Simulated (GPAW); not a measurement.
## O/Ta(110) in an electric field

Wanted: the out-of-plane polarisability of O/Ta(110).

Program: GPAW 26.7.0. Level of theory: GPAW, PAW setups; slab in vacuum, relaxation, in the first sound run; inputs show where later runs differ. Results are calculated unless marked as measured.

## 1. The structure

The cell holds 5 atoms: 4 Ta and 1 O. Cell: a = 2.867 Å, b = 2.867 Å, c = 25.382 Å, α = 90.0°, β = 90.0°, γ = 70.5°. Vacuum lies along c.

As a file:

```cif
data_structure
_symmetry_space_group_name_H-M 'P 1'
_symmetry_Int_Tables_number 1
_cell_length_a 2.8665
_cell_length_b 2.8665
_cell_length_c 25.3816
_cell_angle_alpha 90.000
_cell_angle_beta 90.000
_cell_angle_gamma 70.529
_cell_volume 196.63
loop_
_atom_site_label
_atom_site_type_symbol
_atom_site_fract_x
_atom_site_fract_y
_atom_site_fract_z
_atom_site_occupancy
Ta1 Ta 0.00000 0.00000 0.31519 1
Ta2 Ta 0.50000 0.50000 0.40740 1
Ta3 Ta 0.00000 0.00000 0.49962 1
Ta4 Ta 0.50000 0.50000 0.59183 1
O5 O 0.50000 0.50000 0.68481 1
```

## 2. Relaxation

The atoms are relaxed first, since the surface dipole, and with it the work function, follows the positions of the outer layers. The lowest 2 atoms are held at bulk positions and keep their forces.

run.py reads:

```python
import json
import numpy as np
from ase import Atoms
from ase.constraints import FixAtoms
from ase.optimize import BFGS
from gpaw import GPAW, PW

slab = Atoms(
    ['Ta', 'Ta', 'Ta', 'Ta', 'O'],
    positions=[
        [0.00000, 0.00000, 8.00000],
        [2.34052, 0.00000, 10.34052],
        [0.00000, 0.00000, 12.68105],
        [2.34052, 0.00000, 15.02157],
        [2.34052, 0.00000, 17.38157]],
    cell=[[2.34052, -1.655, 0.0], [2.34052, 1.655, 0.0], [0.0, 0.0, 25.38157]],
    pbc=[True, True, False])

slab.calc = GPAW(mode=PW(500), xc='PBE', kpts={'size': (12, 12, 1), 'gamma': True},
                 occupations={'name': 'fermi-dirac', 'width': 0.1}, nbands='160%',
                 convergence={'density': 1e-05}, maxiter=200,
                 poissonsolver={'dipolelayer': 'xy'},
                 symmetry={'tolerance': 1e-3, 'extra_ids': [1, 1, 0, 0, 0]}, txt='slab.txt')
result = {}
slab.set_constraint(FixAtoms([0, 1]))
path = []
opt = BFGS(slab, maxstep=0.2)
opt.attach(lambda: path.append((slab.get_potential_energy(), slab.positions.tolist(), slab.get_forces().tolist())))
result['relaxed'] = bool(opt.run(fmax=0.03, steps=40))
result['path'] = path
energy = slab.get_potential_energy()
fermi = slab.calc.get_fermi_level()
v = slab.calc.get_electrostatic_potential().mean((0, 1)) - fermi
n = slab.calc.get_pseudo_density().mean((0, 1))
L = slab.cell[2, 2]
z = np.arange(len(v)) * L / len(v)
low, high = slab.positions[:, 2].min(), slab.positions[:, 2].max()
below, above = np.interp([low - 5.8, high + 5.8], z, v)
slopes = [np.interp(x, z, np.gradient(v, z)) for x in (low - 5.8, high + 5.8)]
eps = np.array([[slab.calc.get_eigenvalues(k, s) for k in range(len(slab.calc.get_ibz_k_points()))]
                for s in range(slab.calc.get_number_of_spins())]) - fermi
top, bottom = eps[eps < 0].max(), eps[eps > 0].min()
dipole = slab.get_dipole_moment()[2]
print(f'energy {energy:.4f} eV, Fermi level {fermi:.4f} eV, dipole {dipole:.5f} e A')
print(f'potential 5.8 A off the faces, from the Fermi level: lower {below:.4f} eV, upper {above:.4f} eV')
print(f'slope of the potential there: lower {slopes[0]:.5f}, upper {slopes[1]:.5f} eV/A')
print(f'nearest levels on the mesh: {top:.4f} and {bottom:.4f} eV')
print('magnetic moment', round(slab.get_magnetic_moment(), 3))
result.update(energy=energy, fermi=fermi, dipole=dipole, below=below, above=above, slopes=slopes, edges=[top, bottom],
              z=z.tolist(), v=v.tolist(), n=n.tolist(), positions=slab.positions.tolist(),
              forces=slab.get_forces(apply_constraint=False).tolist(), moments=slab.get_magnetic_moments().tolist())
json.dump(result, open('result.json', 'w'))
```

Launch:

```bash
> OMP_NUM_THREADS=1 OPENBLAS_NUM_THREADS=1 python run.py
```

What it wrote:

```text
Step          Energy          fmax
BFGS:    0      -41.505319        4.587355
BFGS:    1      -42.133910        5.123596
BFGS:    2      -44.062441        3.943056
BFGS:    3      -41.114277       30.962582
BFGS:    4      -44.195301        2.861907
BFGS:    5      -44.256882        1.963141
BFGS:    6      -44.303508        1.045875
BFGS:    7      -44.310373        0.528383
BFGS:    8      -44.319875        0.391088
BFGS:    9      -44.334248        0.695682
BFGS:   10      -44.339856        0.480568
BFGS:   11      -44.343281        0.324230
BFGS:   12      -44.348083        0.447540
BFGS:   13      -44.354484        0.705659
BFGS:   14      -44.366051        0.793086
BFGS:   15      -44.374081        0.440720
BFGS:   16      -44.376672        0.069749
BFGS:   17      -44.377503        0.294111
BFGS:   18      -44.378177        0.101002
BFGS:   19      -44.378388        0.066644
BFGS:   20      -44.378455        0.008853
energy -44.2991 eV, Fermi level 0.5142 eV, dipole -0.16380 e A
potential 5.8 A off the faces, from the Fermi level: lower 4.7834 eV, upper 8.5991 eV
slope of the potential there: lower -0.00062, upper -0.00027 eV/A
nearest levels on the mesh: -0.0008 and 0.0153 eV
magnetic moment 0.0
```

Run time: 1.8 h. Hardware: 1 thread of Arm Neoverse V1, shared host; peak memory 0.4 GiB.

Relaxation path:

| step | energy less that of the first step (eV) | largest force (eV/Å) |
| --- | --- | --- |
| 1 | 0.0000 | 4.5874 |
| 2 | -0.6310 | 5.1236 |
| 3 | -2.5800 | 3.9431 |
| 4 | 0.3663 | 30.9626 |
| 5 | -2.7142 | 2.8619 |
| 6 | -2.7761 | 1.9631 |
| 7 | -2.8234 | 1.0459 |
| 8 | -2.8304 | 0.5284 |
| 9 | -2.8404 | 0.3911 |
| 10 | -2.8560 | 0.6957 |
| 11 | -2.8624 | 0.4806 |
| 12 | -2.8661 | 0.3242 |
| 13 | -2.8715 | 0.4475 |
| 14 | -2.8787 | 0.7057 |
| 15 | -2.8920 | 0.7931 |
| 16 | -2.9017 | 0.4407 |
| 17 | -2.9053 | 0.0697 |
| 18 | -2.9083 | 0.2941 |
| 19 | -2.9080 | 0.1010 |
| 20 | -2.9085 | 0.0666 |
| 21 | -2.9088 | 0.0089 |

The atoms that moved most (Å):

| atom | dx | dy | dz | length |
| --- | --- | --- | --- | --- |
| O5 | 0.000 | 0.000 | -0.598 | 0.598 |
| Ta4 | 0.000 | 0.000 | 0.032 | 0.032 |
| Ta3 | 0.000 | 0.000 | -0.024 | 0.024 |

Final coordinates:

```xyz
5
Lattice="2.3405 -1.6550 0.0000 2.3405 1.6550 0.0000 0.0000 0.0000 25.3816" Properties=species:S:1:pos:R:3
Ta    0.0000    0.0000    8.0000
Ta    2.3405    0.0000   10.3405
Ta    0.0000    0.0000   12.6568
Ta    2.3405    0.0000   15.0539
O     2.3405    0.0000   16.7835
```

This step gave:

- dipole along the normal: -0.1638 e·Å
- levels nearest the Fermi level on the mesh: -7.66e-4, 0.01528 eV from the Fermi level
- upper work function: 8.599 eV
- lower work function: 4.783 eV

The electrostatic potential energy of an electron (without an applied field's), less the Fermi level, planar mean oscillates, so the rows of the table below give means over windows of 2.4 Å about each position, cut where the curve ends. Its maxima inside the range that stand out by 2 % of the span (Å: eV): 9.2: -1.35, 11.5: -1.54, 13.9: -1.43, 16.3: 0.910, 23.7: 8.60. Its minima: 8.0: -25.4, 10.3: -25.3, 12.7: -25.2, 15.0: -25.6, 16.7: -6.43.

The electrostatic potential energy of an electron (without an applied field's), less the Fermi level, planar mean by z; means over each step:

| z (Å) | electrostatic potential energy of an electron (without an applied field's), less the Fermi level, planar mean (eV) |
| --- | --- |
| 1.20 | 4.93 |
| 3.60 | 4.78 |
| 6.00 | 2.88 |
| 8.40 | -11.7 |
| 10.80 | -11.7 |
| 13.20 | -11.7 |
| 15.60 | -11.2 |
| 18.00 | 6.32 |
| 20.40 | 8.60 |
| 22.80 | 8.60 |
| 25.20 | 8.44 |

The pseudo valence density, planar mean oscillates, so the rows of the table below give means over windows of 2.26 Å about each position, cut where the curve ends. Its maxima inside the range that stand out by 2 % of the span (Å: e/Å³): 8.1: 1.47, 10.3: 1.50, 12.6: 1.49, 15.0: 1.51, 16.7: 0.867. Its minima: 9.2: 0.278, 11.5: 0.283, 13.9: 0.249, 16.0: 0.324.

Table of pseudo valence density, planar mean by z; means over each step:

z (Å), pseudo valence density, planar mean (e/Å³) and a bar:
```
     3.39       0.00 
     5.65       0.02 #
     7.91       0.70 #############################
    10.17       0.73 ##############################
    12.43       0.73 ##############################
    14.69       0.71 #############################
    16.95       0.41 #################
    19.21       0.00 
    21.47       0.00
```

The relaxation lowered the energy of the cell by 2.91 eV (energies extrapolated to zero smearing; the optimiser's log prints free energies). The largest force left on a free atom is 0.0089 eV/Å.

## 3. The slab's potential

The work function is the vacuum plateau of the electrostatic potential less the Fermi level; a dipole layer lets the two faces have plateaus of their own.

This step: GPAW, PAW setups; slab in vacuum (GPAW 26.7.0).

Changes to run.py since step 2:

```diff
@@ -3,4 +3,2 @@
 from ase import Atoms
-from ase.constraints import FixAtoms
-from ase.optimize import BFGS
 from gpaw import GPAW, PW
@@ -11,6 +9,6 @@
         [0.00000, 0.00000, 8.00000],
-        [2.34052, 0.00000, 10.34052],
-        [0.00000, 0.00000, 12.68105],
-        [2.34052, 0.00000, 15.02157],
-        [2.34052, 0.00000, 17.38157]],
+        [2.34052, -0.00000, 10.34052],
+        [0.00000, 0.00000, 12.65679],
+        [2.34052, -0.00000, 15.05389],
+        [2.34052, -0.00000, 16.78347]],
     cell=[[2.34052, -1.655, 0.0], [2.34052, 1.655, 0.0], [0.0, 0.0, 25.38157]],
@@ -22,10 +20,4 @@
                  poissonsolver={'dipolelayer': 'xy'},
-                 symmetry={'tolerance': 1e-3, 'extra_ids': [1, 1, 0, 0, 0]}, txt='slab.txt')
+                 symmetry={'tolerance': 1e-3}, txt='slab.txt')
 result = {}
-slab.set_constraint(FixAtoms([0, 1]))
-path = []
-opt = BFGS(slab, maxstep=0.2)
-opt.attach(lambda: path.append((slab.get_potential_energy(), slab.positions.tolist(), slab.get_forces().tolist())))
-result['relaxed'] = bool(opt.run(fmax=0.03, steps=40))
-result['path'] = path
 energy = slab.get_potential_energy()
```

What it wrote:

```text
energy -44.2991 eV, Fermi level 0.5143 eV, dipole -0.16366 e A
potential 5.8 A off the faces, from the Fermi level: lower 4.7833 eV, upper 8.5989 eV
slope of the potential there: lower -0.00064, upper -0.00024 eV/A
nearest levels on the mesh: -0.0008 and 0.0153 eV
magnetic moment 0.0
```

Wall time 5.1 min (1 thread); peak memory 0.39 GiB.

Numbers from this step:

```yaml
dipole_along_the_normal: -0.1637 e·Å
levels_nearest_the_fermi_level_on_the_mesh: -7.61e-4, 0.01535 eV from the Fermi level
```

The electrostatic potential energy of an electron (without an applied field's), less the Fermi level, planar mean oscillates, so the rows of the table below give means over windows of 2.4 Å about each position, cut where the curve ends. Its maxima inside the range that stand out by 2 % of the span (Å: eV): 9.2: -1.35, 11.5: -1.54, 13.9: -1.43, 16.3: 0.910, 24.1: 8.60. Its minima: 8.0: -25.4, 10.3: -25.3, 12.7: -25.2, 15.0: -25.6, 16.7: -6.43.

Electrostatic potential energy of an electron (without an applied field's), less the Fermi level, planar mean against z; means over each step:

(Unchanged from step 2.)

The pseudo valence density, planar mean oscillates, so the rows of the table below give means over windows of 2.26 Å about each position, cut where the curve ends. Its maxima inside the range that stand out by 2 % of the span (Å: e/Å³): 8.1: 1.47, 10.3: 1.50, 12.6: 1.49, 15.0: 1.51, 16.7: 0.867. Its minima: 9.2: 0.278, 11.5: 0.283, 13.9: 0.249, 16.0: 0.324.

Pseudo valence density, planar mean against z; means over each step:

| z (Å) | pseudo valence density, planar mean (e/Å³) |
| --- | --- |
| 3.39 | 1.3e-4 |
| 5.65 | 0.0216 |
| 7.91 | 0.704 |
| 10.17 | 0.733 |
| 12.43 | 0.732 |
| 14.69 | 0.711 |
| 16.95 | 0.409 |
| 19.21 | 0.00161 |
| 21.47 | 0 |

Force by atom:

| atom | x (eV/Å) | y (eV/Å) | z (eV/Å) | size |
| --- | --- | --- | --- | --- |
| Ta1 | 0.000 | 0.000 | 0.327 | 0.327 |
| Ta2 | 0.000 | 0.000 | -0.385 | 0.385 |
| Ta3 | 0.000 | 0.000 | 0.000 | 0.000 |
| Ta4 | 0.000 | 0.000 | 0.009 | 0.009 |
| O5 | 0.000 | 0.000 | -0.007 | 0.007 |

The potential is flat to 6.4e-4 eV/Å where it is read, so the vacuum is wide enough.

## 4. In a field

A uniform field along the normal polarises the slab; the atoms stay fixed, so this is the electronic response alone.

Changes to run.py since step 3:

```diff
@@ -4,2 +4,3 @@
 from gpaw import GPAW, PW
+from gpaw.external import ConstantElectricField
 
@@ -20,2 +21,3 @@
                  poissonsolver={'dipolelayer': 'xy'},
+                 external=ConstantElectricField(-0.2, [0, 0, 1]),
                  symmetry={'tolerance': 1e-3}, txt='slab.txt')
```

What it wrote:

```text
energy -44.3413 eV, Fermi level 0.6421 eV, dipole -0.26040 e A
potential 5.8 A off the faces, from the Fermi level: lower 3.4212 eV, upper 9.5036 eV
slope of the potential there: lower -0.00056, upper -0.00030 eV/A
nearest levels on the mesh: -0.0430 and 0.0038 eV
magnetic moment 0.0
```

Run time: 8.1 min. Hardware: 1 thread; peak memory 0.61 GiB.

This step gave:

```yaml
dipole_along_the_normal: -0.2604 e·Å
levels_nearest_the_fermi_level_on_the_mesh: -0.04304, 0.003841 eV from the Fermi level
potential_below_the_slab_the_applied_field_s_own_ramp_left_out: 3.421 eV from the Fermi level
potential_above_the_slab_the_applied_field_s_own_ramp_left_out: 9.504 eV from the Fermi level
```

The electrostatic potential energy of an electron (without an applied field's), less the Fermi level, planar mean oscillates, so the rows of the table below give means over windows of 2.4 Å about each position, cut where the curve ends. Its maxima inside the range that stand out by 2 % of the span (Å: eV): 9.2: -2.05, 11.5: -1.78, 13.9: -1.18, 16.3: 1.61, 23.7: 9.50. Its minima: 8.0: -26.3, 10.3: -25.7, 12.7: -25.2, 15.0: -25.1, 16.7: -5.65.

The electrostatic potential energy of an electron (without an applied field's), less the Fermi level, planar mean by z; means over each step:

z (Å), electrostatic potential energy of an electron (without an applied field's), less the Fermi level, planar mean (eV) and a bar from the least value:
```
     1.20        3.7 ######################
     3.60        3.4 ######################
     6.00        1.6 ###################
     8.40      -12.6 
    10.80      -12.1 #
    13.20      -11.6 #
    15.60      -10.6 ###
    18.00        7.2 ###########################
    20.40        9.5 ##############################
    22.80        9.5 ##############################
    25.20        9.2 ##############################
```

Force by atom:

| atom | x (eV/Å) | y (eV/Å) | z (eV/Å) | size |
| --- | --- | --- | --- | --- |
| Ta1 | 0.000 | 0.000 | 0.330 | 0.330 |
| Ta2 | 0.000 | 0.000 | -0.390 | 0.390 |
| Ta3 | 0.000 | 0.000 | -0.004 | 0.004 |
| Ta4 | 0.000 | 0.000 | -0.031 | 0.031 |
| O5 | 0.000 | 0.000 | 0.042 | 0.042 |

The dipole is now -0.260 e Å, against -0.16 in the run without a field.

## 5. Field on

Changes to run.py since step 4:

```diff
@@ -21,3 +21,3 @@
                  poissonsolver={'dipolelayer': 'xy'},
-                 external=ConstantElectricField(-0.2, [0, 0, 1]),
+                 external=ConstantElectricField(-0.1, [0, 0, 1]),
                  symmetry={'tolerance': 1e-3}, txt='slab.txt')
```

What it wrote:

```text
energy -44.3178 eV, Fermi level 0.5785 eV, dipole -0.21191 e A
potential 5.8 A off the faces, from the Fermi level: lower 4.1012 eV, upper 9.0509 eV
slope of the potential there: lower -0.00059, upper -0.00027 eV/A
nearest levels on the mesh: -0.0404 and 0.0015 eV
magnetic moment 0.0
```

Wall time 8.4 min (1 thread); peak memory 0.61 GiB.

Numbers from this step:

```yaml
dipole_along_the_normal: -0.2119 e·Å
levels_nearest_the_fermi_level_on_the_mesh: -0.04040, 0.001544 eV from the Fermi level
potential_below_the_slab_the_applied_field_s_own_ramp_left_out: 4.101 eV from the Fermi level
potential_above_the_slab_the_applied_field_s_own_ramp_left_out: 9.051 eV from the Fermi level
```

The electrostatic potential energy of an electron (without an applied field's), less the Fermi level, planar mean oscillates, so the rows of the table below give means over windows of 2.4 Å about each position, cut where the curve ends. Its maxima inside the range that stand out by 2 % of the span (Å: eV): 9.2: -1.70, 11.5: -1.66, 13.9: -1.31, 16.3: 1.26, 23.7: 9.05. Its minima: 8.0: -25.9, 10.3: -25.5, 12.7: -25.2, 15.0: -25.3, 16.7: -6.04.

Table of electrostatic potential energy of an electron (without an applied field's), less the Fermi level, planar mean by z; means over each step:

z (Å), electrostatic potential energy of an electron (without an applied field's), less the Fermi level, planar mean (eV) and a bar from the least value:
```
     1.20        4.3 #######################
     3.60        4.1 #######################
     6.00        2.2 ####################
     8.40      -12.2 
    10.80      -11.9 
    13.20      -11.6 #
    15.60      -10.9 ##
    18.00        6.8 ###########################
    20.40        9.0 ##############################
    22.80        9.1 ##############################
    25.20        8.8 ##############################
```

Force by atom:

| atom | x (eV/Å) | y (eV/Å) | z (eV/Å) | size |
| --- | --- | --- | --- | --- |
| Ta1 | 0.000 | 0.000 | 0.329 | 0.329 |
| Ta2 | 0.000 | 0.000 | -0.387 | 0.387 |
| Ta3 | 0.000 | 0.000 | -0.003 | 0.003 |
| Ta4 | 0.000 | 0.000 | -0.011 | 0.011 |
| O5 | 0.000 | 0.000 | 0.017 | 0.017 |

The dipole is now -0.212 e Å, against -0.16 in the run without a field.

## 6. Field on

Changes to run.py since step 5:

```diff
@@ -21,3 +21,3 @@
                  poissonsolver={'dipolelayer': 'xy'},
-                 external=ConstantElectricField(-0.1, [0, 0, 1]),
+                 external=ConstantElectricField(-0.05, [0, 0, 1]),
                  symmetry={'tolerance': 1e-3}, txt='slab.txt')
```

What it wrote:

```text
energy -44.3079 eV, Fermi level 0.5464 eV, dipole -0.18765 e A
potential 5.8 A off the faces, from the Fermi level: lower 4.4418 eV, upper 8.8250 eV
slope of the potential there: lower -0.00059, upper -0.00026 eV/A
nearest levels on the mesh: -0.0391 and 0.0004 eV
magnetic moment 0.0
```

Wall time 9.1 min (1 thread); peak memory 0.61 GiB.

## 7. In a field

Changes to run.py since step 6:

```diff
@@ -21,3 +21,3 @@
                  poissonsolver={'dipolelayer': 'xy'},
-                 external=ConstantElectricField(-0.05, [0, 0, 1]),
+                 external=ConstantElectricField(0.05, [0, 0, 1]),
                  symmetry={'tolerance': 1e-3}, txt='slab.txt')
```

What it wrote:

```text
energy -44.2916 eV, Fermi level 0.4820 eV, dipole -0.13902 e A
potential 5.8 A off the faces, from the Fermi level: lower 5.1255 eV, upper 8.3728 eV
slope of the potential there: lower -0.00067, upper -0.00023 eV/A
nearest levels on the mesh: -0.0019 and 0.0149 eV
magnetic moment 0.0
```

The job ended after 7.8 min (1 thread; peak memory 0.61 GiB).

Electrostatic potential energy of an electron (without an applied field's), less the Fermi level, planar mean against z:

| z (Å) | electrostatic potential energy of an electron (without an applied field's), less the Fermi level, planar mean (eV) |
| --- | --- |
| 0.0 | 6.75 |
| 0.5 | 5.13 |
| 1.0 | 5.13 |
| 1.5 | 5.13 |
| 2.0 | 5.13 |
| 2.5 | 5.13 |
| 3.0 | 5.12 |
| 3.5 | 5.12 |
| 4.0 | 5.12 |
| 4.5 | 5.10 |
| 5.0 | 5.05 |
| 5.5 | 4.90 |
| 6.0 | 4.40 |
| 6.5 | 2.91 |
| 7.0 | -1.43 |
| 7.5 | -13.2 |
| 8.0 | -25.1 |
| 8.5 | -12.9 |
| 9.0 | -1.91 |
| 9.5 | -3.92 |
| 10.0 | -18.3 |
| 10.5 | -23.3 |
| 11.0 | -8.01 |
| 11.5 | -1.51 |
| 12.0 | -8.23 |
| 12.5 | -23.6 |
| 13.0 | -18.6 |
| 13.5 | -4.57 |
| 14.0 | -1.85 |
| 14.5 | -11.3 |
| 15.0 | -25.3 |
| 15.5 | -15.6 |
| 16.0 | -1.46 |
| 16.5 | -2.04 |
| 17.0 | -2.10 |
| 17.5 | 6.81 |
| 18.0 | 8.15 |
| 18.5 | 8.34 |
| 19.0 | 8.37 |
| 19.5 | 8.37 |
| 20.0 | 8.37 |
| 20.5 | 8.37 |
| 21.0 | 8.37 |
| 21.5 | 8.37 |
| 22.0 | 8.37 |
| 22.5 | 8.37 |
| 23.0 | 8.37 |
| 23.5 | 8.37 |
| 24.0 | 8.37 |
| 24.5 | 8.37 |
| 25.0 | 8.24 |

[end of part 1 of 2]

[Logs are printed without paths, hosts, clocks, repeated set-up lines and the standing remarks that a program may print on its own settings, such as how far it seeks lower states.]

[Hosts, paths, dates, database ids (printed as entryN), source tags and the programs' standing remarks are cut or masked in the printed files.]
